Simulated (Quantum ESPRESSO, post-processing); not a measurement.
# Complex bands of TlCl (caesium chloride type) under compression and tension, part 4 of 4

How does squeezing or stretching TlCl (caesium chloride type) change its quality as a tunnel barrier?

Quantum ESPRESSO 7.5; plane-wave DFT, PBE, GBRV ultrasoft pseudopotentials.

So far. Step 6 (Ground state, a = 3.965 Å): The run needed 8 iterations to bring the estimated error under 1e-09 Ry.

The structure was built from a prototype and need not be the compound's stable phase.

### 10. Ground state, a = 4.203 Å

The input, a4.scf.in:

```
&control
  prefix = 'a4.scf'
  outdir = './out'
  pseudo_dir = './pseudo'
  calculation = 'scf'
  tprnfor = .true.
/
&system
  ibrav = 0
  nat = 2
  ntyp = 2
  ecutwfc = 40
  ecutrho = 200
  occupations = 'fixed'
  nbnd = 14
/
&electrons
  conv_thr = 1e-09
  mixing_beta = 0.6
  electron_maxstep = 120
/
ATOMIC_SPECIES
  Tl  204.3800  tl_pbe_v1.2.uspp.F.UPF
  Cl  35.4500  cl_pbe_v1.4.uspp.F.UPF
CELL_PARAMETERS angstrom
  4.20300000000000 0.00000000000000 0.00000000000000
  0.00000000000000 4.20300000000000 0.00000000000000
  0.00000000000000 0.00000000000000 4.20300000000000
ATOMIC_POSITIONS crystal
  Tl  0.000000000000 0.000000000000 0.000000000000
  Cl  0.500000000000 0.500000000000 0.500000000000
K_POINTS automatic
  6 6 6 0 0 0
```

Started as:

```bash
> OMP_NUM_THREADS=1 mpirun -n 2 pw.x -nk 2 -in a4.scf.in > a4.scf.out
```

Output:

```text
[banner, memory and clock lines left out]
Program PWSCF v.7.5 starts
[...]
Message from routine setup:
[...]
number of electrons       =        20.00
     number of Kohn-Sham states=           14
     kinetic-energy cutoff     =      40.0000  Ry
     charge density cutoff     =     200.0000  Ry
[...]
number of k points=    20
[...]
Dense  grid:    23847 G-vectors     FFT dimensions: (  36,  36,  36)
[...]
negative rho (up, down):  6.835E-02 0.000E+00
     Starting wfcs are   13 randomized atomic wfcs +    1 random wfcs
[...]
negative rho (up, down):  6.871E-02 0.000E+00
[...]
estimated scf accuracy    <       0.14026325 Ry
[...]
negative rho (up, down):  6.791E-02 0.000E+00
[...]
estimated scf accuracy    <       0.04493510 Ry
[...]
negative rho (up, down):  6.728E-02 0.000E+00
[...]
estimated scf accuracy    <       0.00133248 Ry
[...]
negative rho (up, down):  6.727E-02 0.000E+00
[...]
estimated scf accuracy    <       0.00004527 Ry
[...]
negative rho (up, down):  6.721E-02 0.000E+00
[...]
estimated scf accuracy    <       0.00000273 Ry
[...]
negative rho (up, down):  6.721E-02 0.000E+00
[...]
estimated scf accuracy    <       0.00000094 Ry
[...]
negative rho (up, down):  6.721E-02 0.000E+00
[...]
estimated scf accuracy    <       0.00000012 Ry
[...]
negative rho (up, down):  6.721E-02 0.000E+00
[...]
estimated scf accuracy    <          1.3E-09 Ry
[...]
negative rho (up, down):  6.721E-02 0.000E+00
[...]
highest occupied, lowest unoccupied level (ev):     2.2026    4.7633
!    total energy              =    -178.38725604 Ry
     estimated scf accuracy    <          8.1E-11 Ry
[...]
one-electron contribution =     -44.22256514 Ry
     hartree contribution      =      33.49470755 Ry
     xc contribution           =     -71.40741506 Ry
     ewald contribution        =     -96.25198339 Ry
     convergence has been achieved in   9 iterations
     negative rho (up, down):  6.721E-02 0.000E+00
[...]
Total force =     0.000000     Total SCF correction =     0.000000
[...]
```

Run time: 4.6 s. Hardware: 2 MPI ranks of Intel Xeon 6975P-C (Granite Rapids), shared host; peak memory 0.21 GiB.

Read from the output:

- free energy: -2427.0823 eV
- valence top, on the run's zero: 2.203 eV
- conduction bottom, on the run's zero: 4.763 eV
- gap by band count: 2.561 eV

### 11. Complex band structure, a = 4.203 Å

The input, a4.cbs.in:

```
&inputcond
  outdir = './out'
  prefixl = 'a4.scf'
  band_file = 'a4.cbs'
  ikind = 0
  ewind = 4.0
  epsproj = 1e-05
  nz1 = 7
  energy0 = 7.02
  denergy = -0.27
/
3
  0.00000000 0.00000000 1.00000000
  0.50000000 0.00000000 1.00000000
  0.50000000 0.50000000 1.00000000
31
```

Started as:

```bash
> OMP_NUM_THREADS=1 mpirun -n 2 pwcond.x -in a4.cbs.in > a4.cbs.out
```

Output:

```text
[banner, memory and clock lines left out]
Program PWCOND v.7.5 starts
[citation notice left out]

[...]
./out/a4.scf.save/

[...]
negative rho (up, down):  6.721E-02 0.000E+00
     Reading collected, re-writing distributed wavefunctions

===== INPUT FILE containing the left lead =====

     GEOMETRY:

     lattice parameter (alat)  =       7.9425  a.u.
     the volume                =     501.0427 (a.u.)^3
     the cross section         =      63.0836 (a.u.)^2
     l of the unit cell        =       1.0000 (alat)
[...]
---  ie =         30  ik =          3
 Nchannels of the left tip =            1
 Right moving states:
   k1(2pi/a)   k2(2pi/a)   E-Ef (eV)
  -0.3851969  -0.0000000  -0.8100000
 Left moving states:
   k1(2pi/a)   k2(2pi/a)   E-Ef (eV)
   0.3851968   0.0000000  -0.8100000

---  E-Ef =   -1.0800000  k =    0.5000000   0.5000000
---  ie =         31  ik =          3
 Nchannels of the left tip =            2
 Right moving states:
   k1(2pi/a)   k2(2pi/a)   E-Ef (eV)
   0.3105167   0.0000000  -1.0800000
   0.3105167   0.0000000  -1.0800000
 Left moving states:
   k1(2pi/a)   k2(2pi/a)   E-Ef (eV)
  -0.3105168   0.0000000  -1.0800000
  -0.3105168   0.0000000  -1.0800000

[...]
```

Run time: 44 s. Hardware: 2 MPI ranks; peak memory 0.18 GiB; 87 s of CPU time.

Numbers from this step:

* peak of the smallest κ at the zone centre: 0.247 Å⁻¹
* peak of the smallest κ at (1/2, 0): 0.277 Å⁻¹
* peak of the smallest κ at (1/2, 1/2): 0.395 Å⁻¹

K across = (0, 0) in the cell's reciprocal vectors; values within 0.0025 1/Å of each other count once, columns are sorted by size at each energy, a dash where no further value was kept. Im kz of the slowest decaying states against energy, zero at the highest filled level of the SCF mesh:

```tsv
energy (eV)	decay 1 (Å⁻¹)	decay 2 (Å⁻¹)	decay 3 (Å⁻¹)
-1.08	0.472	0.617	1.51
-0.81	0.404	0.479	1.49
-0.27	0.081	0.475	1.46
0.00	0.023	0.424	0.529
0.54	0.229	0.582	0.597
0.81	0.245	0.597	0.639
1.35	0.238	0.615	0.688
1.62	0.221	0.619	0.701
1.89	0.195	0.622	0.709
2.43	0.092	0.622	0.712
2.70	0.62	0.709	1.27
3.24	0.612	0.693	1.23
3.51	0.606	0.68	1.21
4.05	0.591	0.645	1.16
4.32	0.582	0.622	1.14
4.59	0.571	0.595	1.10
5.13	0.522	0.547	1.02
5.40	0.472	0.533	0.969
5.94	0.304	0.501	0.87
6.21	0.483	0.817	0.948
6.75	0.019	0.086	0.442
7.02	0.07	0.351	0.418
```

### 12. The series side by side

Energy, gap and decay by lattice constant:

```tsv
a (Å)	energy over the lowest (eV a cell)	gap on the mesh (eV)	slowest κ at mid-gap (1/Å)	at k across	peak of κ at the zone centre (1/Å)
3.727	0.079	1.85	0.140	the zone centre	0.142
3.846	0.000	2.11	0.168	the zone centre	0.169
3.965	0.003	2.31	0.193	the zone centre	0.196
4.084	0.062	2.46	0.218	the zone centre	0.222
4.203	0.158	2.56	0.240	the zone centre	0.247
```

### 13. By hand

Through 10 Å of barrier T ∝ exp(−2κd) is exp(−20 × 0.140) = 0.061 at a = 3.727 Å and exp(−20 × 0.240) = 0.0082 at 4.203 Å, interfaces aside.

### 14. What came out

* lattice constant of least energy: 3.899 Å
* at a = 3.727 Å: gap, slowest decay at mid-gap: 1.85 eV, 0.140 1/Å
* at a = 3.846 Å: gap, slowest decay at mid-gap: 2.11 eV, 0.168 1/Å
* at a = 3.965 Å: gap, slowest decay at mid-gap: 2.31 eV, 0.193 1/Å
* at a = 4.084 Å: gap, slowest decay at mid-gap: 2.46 eV, 0.218 1/Å
* at a = 4.203 Å: gap, slowest decay at mid-gap: 2.56 eV, 0.240 1/Å

**Reading.** At a = 3.846 Å, the point nearest the energy minimum, the gap is 2.11 eV and the slowest state decays with κ = 0.168 1/Å at mid-gap (PBE, GBRV ultrasoft). A third-order Birch-Murnaghan fit puts the least energy at a = 3.899 Å. As the lattice grows from 3.73 to 4.20 Å the gap rises (1.85 to 2.56 eV) and the slowest decay at mid-gap rises (0.140 to 0.240 1/Å). Of the three points across the current, the slowest decay belongs to the zone centre throughout. In a two-band model κ at mid-gap is 0.5123 √(m* E_g/4) with m* in electron masses; the values here ask for m* of 0.16 to 0.34, while κ/E_g runs from 0.076 to 0.094 1/(Å eV). κ at mid-gap is interpolated between grid points. Where the gap is indirect this mass is a fitting number, not a band mass. The structure type is imposed. Only three points across the current were solved, and the gap is that of the SCF mesh. A semilocal gap is too small, and so are decay constants deep inside it. Spin-orbit coupling is left out; depending on the atoms that carry the levels of interest, it can split and shift them by tenths of an eV to an eV or more.

[Logs are printed without paths, hosts, clocks, repeated set-up lines and the standing remarks that a program may print on its own settings, such as how far it seeks lower states.]

[Hosts, paths, dates, database ids (printed as entryN), source tags and the programs' standing remarks are cut or masked in the printed files.]

[Maps of the electrostatic potential energy from the unnamed code leave out the sawtooth potential of an applied field or a dipole correction, so their vacuum need not be flat; planar profiles and work functions include it.]
